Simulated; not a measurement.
# Photoemission of amorphous In2O3, part 3 of 7

Aim: make a small model of amorphous In2O3 and see how disorder spreads its core levels and valence spectrum. Spin–orbit coupling is left out of the bands throughout.

DFT, PBE, plane-wave PAW, scalar-relativistic; PAW set soft_1.

So far. Step 3 (Dynamics at 3000 K): Beyond half the shortest lattice vector, 4.0 Å, g(r) counts periodic images.

## 4. Dynamics at 1650 K

A short run with the thermostat set to 1650 K, starting from rest and too brief to equilibrate, lets it settle further; the cutoff and mesh are cut down, since only a plausible structure is wanted.

File input.yaml:

```yaml
crystal:
  lattice:
    - [7.9594452596, 0.0, 0.0]
    - [0.0, 7.9594452596, 0.0]
    - [0.0, 0.0, 7.9594452596]
  atoms:
    - { symbol: In, position: [0.3156049562, 0.4456028529, 0.2356804128] }
    - { symbol: In, position: [0.4284153894, 1.1014362362, 0.5948334234] }
    - { symbol: In, position: [-0.06900592, 0.8623646387, 0.8509570877] }
    - { symbol: In, position: [0.6525816799, 0.1389219394, 0.2154559173] }
    - { symbol: In, position: [0.8696377224, 0.4078724768, 0.9464997421] }
    - { symbol: In, position: [0.7715117056, 0.634637066, 0.2337505709] }
    - { symbol: In, position: [0.2970506563, 0.163493896, 0.9866684635] }
    - { symbol: In, position: [0.2566478622, 0.8543750504, 0.2646832193] }
    - { symbol: In, position: [0.2787214291, 0.5767464985, 0.8520184733] }
    - { symbol: In, position: [0.0588570028, 0.4967378969, 0.5550144305] }
    - { symbol: In, position: [0.8852561602, 1.1858195752, 0.5894843887] }
    - { symbol: In, position: [-0.0070854961, 0.1866377496, 0.2211639874] }
    - { symbol: In, position: [0.6001780786, 0.8573711909, 0.9622627405] }
    - { symbol: In, position: [0.6351623078, 0.6833267376, 0.5384082276] }
    - { symbol: O, position: [-0.1845446597, 0.6743725077, -0.0207024297] }
    - { symbol: O, position: [0.2147686666, 0.1942794052, 0.7371661526] }
    - { symbol: O, position: [0.1918545419, -0.0727293749, 0.0296834815] }
    - { symbol: O, position: [0.5414817155, 0.6268438564, 0.804383021] }
    - { symbol: O, position: [0.2145695748, 0.6191290582, 0.4073555793] }
    - { symbol: O, position: [0.1626217606, 1.116561066, 0.4451565022] }
    - { symbol: O, position: [0.8010401171, 0.2829454407, 0.3605493945] }
    - { symbol: O, position: [0.6771163513, 0.4465875452, 0.114124721] }
    - { symbol: O, position: [0.0545309516, 0.5797160607, 0.7614604262] }
    - { symbol: O, position: [0.6757009462, 1.0054787617, 0.6845395844] }
    - { symbol: O, position: [-0.1042160687, 0.6622643156, 0.4419728211] }
    - { symbol: O, position: [0.8513433979, 0.1494278083, 0.9879572466] }
    - { symbol: O, position: [0.6956616511, 0.8886878846, 0.2544721832] }
    - { symbol: O, position: [0.1197177181, 0.3632674717, 1.0772597236] }
    - { symbol: O, position: [0.4494081914, -0.132291499, 0.4547433317] }
    - { symbol: O, position: [-0.1654743313, 0.4045225448, 0.680964438] }
    - { symbol: O, position: [0.5714777976, 0.1246274672, 0.9835868098] }
    - { symbol: O, position: [0.3633318827, 0.174234927, 0.2237761015] }
    - { symbol: O, position: [0.4429461845, 0.4437170878, 0.6180099606] }
    - { symbol: O, position: [0.3458937719, 0.666646004, 0.090444697] }
    - { symbol: O, position: [0.5246902878, 0.4378060776, 0.429516538] }
kpoints:
  mp_grid: { grid: [1, 1, 1] }
scf:
  occupations: { method: fermi_dirac, width: 0.1 }
  n_extra_bands: 23
hamiltonian:
  xc: pbe
  pseudopotentials: { kind: paw, paw: { folder: soft_1 } }
output:
  forces: true
basis:
  ecutwfc: 320
md:
  timestep: 1.5
  n_steps: 396
  ensemble: nvt_langevin
  temperature: 1650
  seed: 1
```

Launch:

```bash
$ dft run input.yaml --threads 8 --pin off --max-ram 23552MiB --backend cpu --events-out ev --progress --plain --runs-dir out
```

Numbers of over 12 decimals in the logs are rounded to 6 here.

What it wrote:

```text
[...]
Crystal: 35 atoms, lattice volume = 504.253 Å³
Basis set: ecut = 320 eV, 6619 PW (Γ), exchange–correlation on 96×96×96 points (8 copies of the dense FFT grid, shifted against one another)
Bands: 177, of which v1, the nominal top of the filled ones, is band 154 counted from 1 (153 counted from 0)
Symmetry: 1 space group operations
k-points: 1
[...]
SCF iter   1: F=—  HF=-90270.999540 eV  |F-HF|=—  |Δ(HF+E_count)|=         —  Δρ=1.12e-1  dr2=1.25e2  ethr=3.10e-3  ⟨swp⟩=6.0  Hψ=729  notcnv=0
[...]
SCF iter  16: F=-90258.264659 eV  HF=-90258.264659 eV  |F-HF|=4.51e-9  |Δ(HF+E_count)|=   5.04e-8  Δρ=2.00e-6  dr2=1.65e-8  ethr=1.14e-11  ⟨swp⟩=4.0  Hψ=539  notcnv=0
SCF 1 converged in 16 iterations: F = -90258.264659 eV  dr2 = 1.65e-8
[...]
md step     0: t =     0.00 fs  T =     0.0 K  F+E_penalty+E_count = -90258.26465922 eV  E_kin = 0.000000 eV  (16 SCF iters)
[...]
SCF iter   9: F=-90258.393747 eV  HF=-90258.393747 eV  |F-HF|=6.69e-10  |Δ(HF+E_count)|=   2.01e-9  Δρ=6.25e-7  dr2=2.33e-9  ethr=1.14e-11  ⟨swp⟩=2.0  Hψ=650  notcnv=0
SCF 2 converged in 9 iterations: F = -90258.393747 eV  dr2 = 2.33e-9
md step     1: t =     1.50 fs  T =    72.5 K  F+E_penalty+E_count = -90258.39374715 eV  E_kin = 0.328117 eV  (9 SCF iters)
[...]
SCF iter   9: F=-90258.786970 eV  HF=-90258.786970 eV  |F-HF|=1.35e-9  |Δ(HF+E_count)|=   1.52e-8  Δρ=1.81e-6  dr2=1.81e-8  ethr=1.14e-11  ⟨swp⟩=3.0  Hψ=574  notcnv=0
SCF 3 converged in 9 iterations: F = -90258.786970 eV  dr2 = 1.81e-8
md step     2: t =     3.00 fs  T =   220.5 K  F+E_penalty+E_count = -90258.78696998 eV  E_kin = 0.997396 eV  (9 SCF iters)
[... from here on, the SCF cycles and remarks between the steps are left out ...]
md step     3: t =     4.50 fs  T =   420.3 K  F+E_penalty+E_count = -90259.41204337 eV  E_kin = 1.901321 eV  (11 SCF iters)
md step     4: t =     6.00 fs  T =   691.8 K  F+E_penalty+E_count = -90260.21225080 eV  E_kin = 3.129831 eV  (11 SCF iters)
md step     5: t =     7.50 fs  T =   839.1 K  F+E_penalty+E_count = -90261.07853734 eV  E_kin = 3.795991 eV  (8 SCF iters)
md step     6: t =     9.00 fs  T =  1039.1 K  F+E_penalty+E_count = -90261.91829566 eV  E_kin = 4.701178 eV  (8 SCF iters)
md step     7: t =    10.50 fs  T =  1217.7 K  F+E_penalty+E_count = -90262.70887369 eV  E_kin = 5.509174 eV  (8 SCF iters)
md step     8: t =    12.00 fs  T =  1368.5 K  F+E_penalty+E_count = -90263.42490754 eV  E_kin = 6.191153 eV  (8 SCF iters)
md step     9: t =    13.50 fs  T =  1520.1 K  F+E_penalty+E_count = -90264.04816855 eV  E_kin = 6.877272 eV  (8 SCF iters)
md step    10: t =    15.00 fs  T =  1553.2 K  F+E_penalty+E_count = -90264.57408534 eV  E_kin = 7.027002 eV  (11 SCF iters)
md step    11: t =    16.50 fs  T =  1621.9 K  F+E_penalty+E_count = -90264.99947321 eV  E_kin = 7.337639 eV  (8 SCF iters)
md step    12: t =    18.00 fs  T =  1763.1 K  F+E_penalty+E_count = -90265.33785827 eV  E_kin = 7.976391 eV  (8 SCF iters)
md step    13: t =    19.50 fs  T =  1742.7 K  F+E_penalty+E_count = -90265.60342487 eV  E_kin = 7.884221 eV  (8 SCF iters)
md step    14: t =    21.00 fs  T =  1693.2 K  F+E_penalty+E_count = -90265.80351095 eV  E_kin = 7.660085 eV  (8 SCF iters)
md step    15: t =    22.50 fs  T =  1730.0 K  F+E_penalty+E_count = -90265.95107982 eV  E_kin = 7.826756 eV  (8 SCF iters)
md step    16: t =    24.00 fs  T =  1717.7 K  F+E_penalty+E_count = -90266.03333507 eV  E_kin = 7.771244 eV  (8 SCF iters)
md step    17: t =    25.50 fs  T =  1794.0 K  F+E_penalty+E_count = -90266.04529213 eV  E_kin = 8.116445 eV  (7 SCF iters)
md step    18: t =    27.00 fs  T =  1804.3 K  F+E_penalty+E_count = -90265.97048379 eV  E_kin = 8.162899 eV  (8 SCF iters)
md step    19: t =    28.50 fs  T =  1870.3 K  F+E_penalty+E_count = -90265.80400784 eV  E_kin = 8.461375 eV  (8 SCF iters)
md step    20: t =    30.00 fs  T =  1853.9 K  F+E_penalty+E_count = -90265.59986369 eV  E_kin = 8.387291 eV  (10 SCF iters)
md step    21: t =    31.50 fs  T =  1857.3 K  F+E_penalty+E_count = -90265.40452862 eV  E_kin = 8.402663 eV  (8 SCF iters)
md step    22: t =    33.00 fs  T =  1830.5 K  F+E_penalty+E_count = -90265.23004212 eV  E_kin = 8.281232 eV  (8 SCF iters)
md step    23: t =    34.50 fs  T =  1896.3 K  F+E_penalty+E_count = -90265.09633875 eV  E_kin = 8.579030 eV  (8 SCF iters)
md step    24: t =    36.00 fs  T =  1881.3 K  F+E_penalty+E_count = -90265.03348855 eV  E_kin = 8.511257 eV  (8 SCF iters)
md step    25: t =    37.50 fs  T =  1849.4 K  F+E_penalty+E_count = -90265.04827714 eV  E_kin = 8.367043 eV  (8 SCF iters)
md step    26: t =    39.00 fs  T =  1926.4 K  F+E_penalty+E_count = -90265.15459558 eV  E_kin = 8.715186 eV  (8 SCF iters)
md step    27: t =    40.50 fs  T =  1923.5 K  F+E_penalty+E_count = -90265.32589441 eV  E_kin = 8.702082 eV  (8 SCF iters)
md step    28: t =    42.00 fs  T =  1834.6 K  F+E_penalty+E_count = -90265.54693011 eV  E_kin = 8.299822 eV  (8 SCF iters)
md step    29: t =    43.50 fs  T =  1880.7 K  F+E_penalty+E_count = -90265.83239737 eV  E_kin = 8.508669 eV  (8 SCF iters)
md step    30: t =    45.00 fs  T =  1946.1 K  F+E_penalty+E_count = -90266.13657839 eV  E_kin = 8.804425 eV  (11 SCF iters)
md step    31: t =    46.50 fs  T =  2005.0 K  F+E_penalty+E_count = -90266.45602642 eV  E_kin = 9.070689 eV  (8 SCF iters)
md step    32: t =    48.00 fs  T =  2115.2 K  F+E_penalty+E_count = -90266.80507122 eV  E_kin = 9.569515 eV  (8 SCF iters)
md step    33: t =    49.50 fs  T =  2179.9 K  F+E_penalty+E_count = -90267.11125727 eV  E_kin = 9.862046 eV  (8 SCF iters)
md step    34: t =    51.00 fs  T =  2205.9 K  F+E_penalty+E_count = -90267.31935954 eV  E_kin = 9.979896 eV  (8 SCF iters)
md step    35: t =    52.50 fs  T =  2313.2 K  F+E_penalty+E_count = -90267.43961648 eV  E_kin = 10.465041 eV  (8 SCF iters)
md step    36: t =    54.00 fs  T =  2192.1 K  F+E_penalty+E_count = -90267.49127630 eV  E_kin = 9.917140 eV  (8 SCF iters)
md step    37: t =    55.50 fs  T =  2221.6 K  F+E_penalty+E_count = -90267.47474788 eV  E_kin = 10.050584 eV  (8 SCF iters)
md step    38: t =    57.00 fs  T =  2108.9 K  F+E_penalty+E_count = -90267.40830747 eV  E_kin = 9.540784 eV  (8 SCF iters)
md step    39: t =    58.50 fs  T =  2039.2 K  F+E_penalty+E_count = -90267.33693925 eV  E_kin = 9.225581 eV  (8 SCF iters)
[...]
md step    55: t =    82.50 fs  T =  1411.7 K  F+E_penalty+E_count = -90266.85605070 eV  E_kin = 6.386698 eV  (8 SCF iters)
md step    56: t =    84.00 fs  T =  1427.8 K  F+E_penalty+E_count = -90266.77534226 eV  E_kin = 6.459464 eV  (8 SCF iters)
md step    57: t =    85.50 fs  T =  1347.9 K  F+E_penalty+E_count = -90266.73200447 eV  E_kin = 6.098165 eV  (7 SCF iters)
md step    58: t =    87.00 fs  T =  1210.2 K  F+E_penalty+E_count = -90266.74551356 eV  E_kin = 5.475071 eV  (8 SCF iters)
md step    59: t =    88.50 fs  T =  1206.5 K  F+E_penalty+E_count = -90266.79761308 eV  E_kin = 5.458400 eV  (8 SCF iters)
md step    60: t =    90.00 fs  T =  1206.4 K  F+E_penalty+E_count = -90266.90361395 eV  E_kin = 5.457909 eV  (10 SCF iters)
md step    61: t =    91.50 fs  T =  1281.1 K  F+E_penalty+E_count = -90267.07840273 eV  E_kin = 5.795781 eV  (8 SCF iters)
md step    62: t =    93.00 fs  T =  1289.6 K  F+E_penalty+E_count = -90267.29040466 eV  E_kin = 5.834099 eV  (8 SCF iters)
md step    63: t =    94.50 fs  T =  1401.5 K  F+E_penalty+E_count = -90267.51431787 eV  E_kin = 6.340411 eV  (8 SCF iters)
md step    64: t =    96.00 fs  T =  1385.8 K  F+E_penalty+E_count = -90267.72435507 eV  E_kin = 6.269310 eV  (8 SCF iters)
md step    65: t =    97.50 fs  T =  1443.7 K  F+E_penalty+E_count = -90267.90737341 eV  E_kin = 6.531647 eV  (8 SCF iters)
SCF iter   1: F=—  HF=-90268.081144 eV  |F-HF|=—  |Δ(HF+E_count)|=         —  Δρ=5.32e-4  dr2=5.05e-4  ethr=2.03e-6  ⟨swp⟩=4.0  Hψ=543  notcnv=0  defer=13
[...]
SCF iter   8: F=-90268.080667 eV  HF=-90268.080667 eV  |F-HF|=1.06e-9  |Δ(HF+E_count)|=   3.61e-9  Δρ=7.68e-7  dr2=3.84e-9  ethr=1.14e-11  ⟨swp⟩=4.0  Hψ=490  notcnv=0
SCF 67 converged in 8 iterations: F = -90268.080667 eV  dr2 = 3.84e-9
md step    66: t =    99.00 fs  T =  1463.6 K  F+E_penalty+E_count = -90268.08066660 eV  E_kin = 6.621366 eV  (8 SCF iters)
SCF iter   1: F=—  HF=-90268.232927 eV  |F-HF|=—  |Δ(HF+E_count)|=         —  Δρ=5.71e-4  dr2=5.10e-4  ethr=1.64e-6  ⟨swp⟩=3.0  Hψ=509  notcnv=0  defer=13
[...]
SCF iter   5: F=—  HF=-90268.232434 eV  |F-HF|=—  |Δ(HF+E_count)|=   1.71e-7  Δρ=1.07e-5  dr
```

Elapsed: 4.8 min, on 8 threads of Intel Xeon at 2.60GHz (Ice Lake), shared host; peak memory 0.58 GiB.

The trajectory, sampled:

```csv
time (fs),T (K),potential (meV/atom)
0.0,0,0.0
39.0,1926,-196.9
79.5,1541,-249.7
118.5,1415,-303.1
159.0,1478,-309.1
198.0,1512,-294.3
237.0,1594,-263.7
277.5,1592,-268.3
316.5,1678,-276.7
357.0,1394,-280.5
396.0,1034,-261.8
435.0,1467,-250.7
475.5,1655,-296.9
514.5,1593,-256.9
555.0,1589,-304.6
594.0,1619,-302.9
```

Mean square displacement at the end: In 0.51 Å², O 0.67 Å².

Positions (Å) and forces (eV/Å) at 594.0 fs:

```xyz
35
Lattice="7.959 0.000 0.000 0.000 7.959 0.000 0.000 0.000 7.959" Properties=species:S:1:pos:R:3:forces:R:3 pbc="T T T"
In    2.649    3.789    2.045   -0.859   -1.632    0.548
In    1.887    9.079    4.262    1.296    0.835    0.859
In   -0.170    7.094    7.036    0.725   -1.350    0.886
In    4.704    1.321    1.792   -0.764    2.938    0.456
In    6.723    3.142    7.631   -0.119    1.896   -0.203
In    5.481    5.105    1.679    1.324    0.986    0.896
In    1.731    1.290    8.037    0.237    1.518   -0.746
In    2.125    6.505    2.661   -1.552   -0.464   -1.149
In    2.551    4.512    6.825   -0.740   -1.547    0.279
In   -0.058    4.443    4.796   -2.320   -0.685   -1.331
In    6.621    9.225    4.954    0.626    1.997   -1.887
In   -0.294    0.214    2.092   -3.612    1.526   -0.551
In    4.656    7.082    7.586   -0.533   -0.763    1.011
In    4.776    6.392    4.526    2.206   -2.144   -0.592
O    -1.268    5.427   -0.032   -0.479   -0.234   -0.053
O     0.743    1.635    5.862    0.063   -0.638    0.496
O     1.103   -0.587    0.756    0.636   -1.087    0.335
O     4.110    5.614    6.239    0.260    0.614    0.510
O     1.076    4.790    3.151    1.355   -0.696   -0.999
O     0.415    7.488    3.785    1.438    0.252    1.416
O     6.907    2.170    2.991   -0.900   -2.110    1.360
O     4.901    3.353    0.902   -0.635   -2.204    0.038
O     0.921    5.695    6.093    1.186   -0.500   -0.322
O     6.132    8.076    6.536   -0.749   -0.382   -1.237
O    -1.536    5.574    3.419   -0.529    0.278    1.772
O     7.485    1.569    8.513    0.672   -1.743   -0.613
O     5.427    7.466    1.661    1.985   -1.262   -0.431
O     1.321    3.340    8.216    1.770    1.601   -0.680
O     3.555   -0.390    3.542   -0.538    1.968    1.045
O    -1.719    3.191    5.620    1.174    1.172    0.452
O     3.777    0.938    7.731   -0.941    0.519    0.269
O     2.485    1.634    2.364    0.403    0.574   -1.457
O     3.399    2.817    5.035   -0.194    1.833   -1.269
O     3.449    5.605    1.099   -0.851    0.089    0.095
O     4.006    3.806    3.887   -1.041   -1.155    0.794
```

From the last frames. Table of pair distribution g(r) by r; read off at these points:

```csv
r (Å),O–O,O–In,In–In
0.03,0,0,0
0.17,0,0,0
0.31,0,0,0
0.45,0,0,0
0.66,0,0,0
0.80,0,0,0
0.94,0,0,0
1.08,0,0,0
1.22,0,0,0
1.36,0,0,0
1.50,0.146,0,0
1.64,0.366,0,0
1.85,0,0,0
1.98,0,4.85,0
2.12,0,3.47,0
2.26,0,3.16,0
2.40,0,1.23,0
2.54,0.708,0.227,0
2.68,1.27,0.647,0
2.89,2.58,0.352,0.352
3.03,1.74,0.160,2.00
3.17,2.67,0.610,3.66
3.31,1.01,0.604,1.61
3.45,1.65,0.474,2.04
3.59,1.50,0.609,0.457
3.73,0.659,1.09,2.33
3.93,1.10,1.50,2.09
4.00,1.34,0.397,1.60
4.07,1.00,0.826,0.753
4.21,0.754,0.924,1.70
4.35,0.396,0.957,0.543
4.49,0.712,1.61,0.619
4.63,0.350,1.21,1.06
4.77,0.804,1.87,0.387
4.91,0.610,1.40,0.701
5.12,1.23,1.06,0.337
5.26,0.567,0.868,0.824
5.40,1.14,0.925,0.959
5.54,1.61,0.503,1.05
```

Beyond half the shortest lattice vector, 4.0 Å, g(r) counts periodic images.

This step gave:

```yaml
free_energy: -90268.8662 eV
energy_at_zero_smearing: -90268.8660 eV
fermi_energy: 9.218 eV
gap_by_band_count: 1.980 eV
```

(Continued in part 4 of 7.)

[Logs are printed without paths, hosts, clocks, repeated set-up lines and the standing remarks that a program may print on its own settings, such as how far it seeks lower states.]

[Hosts, paths, dates, database ids (printed as entryN), source tags and the programs' standing remarks are cut or masked in the printed files.]

[Maps of the electrostatic potential energy from the program leave out the sawtooth potential of an applied field or a dipole correction, so their vacuum need not be flat; work functions include it.]
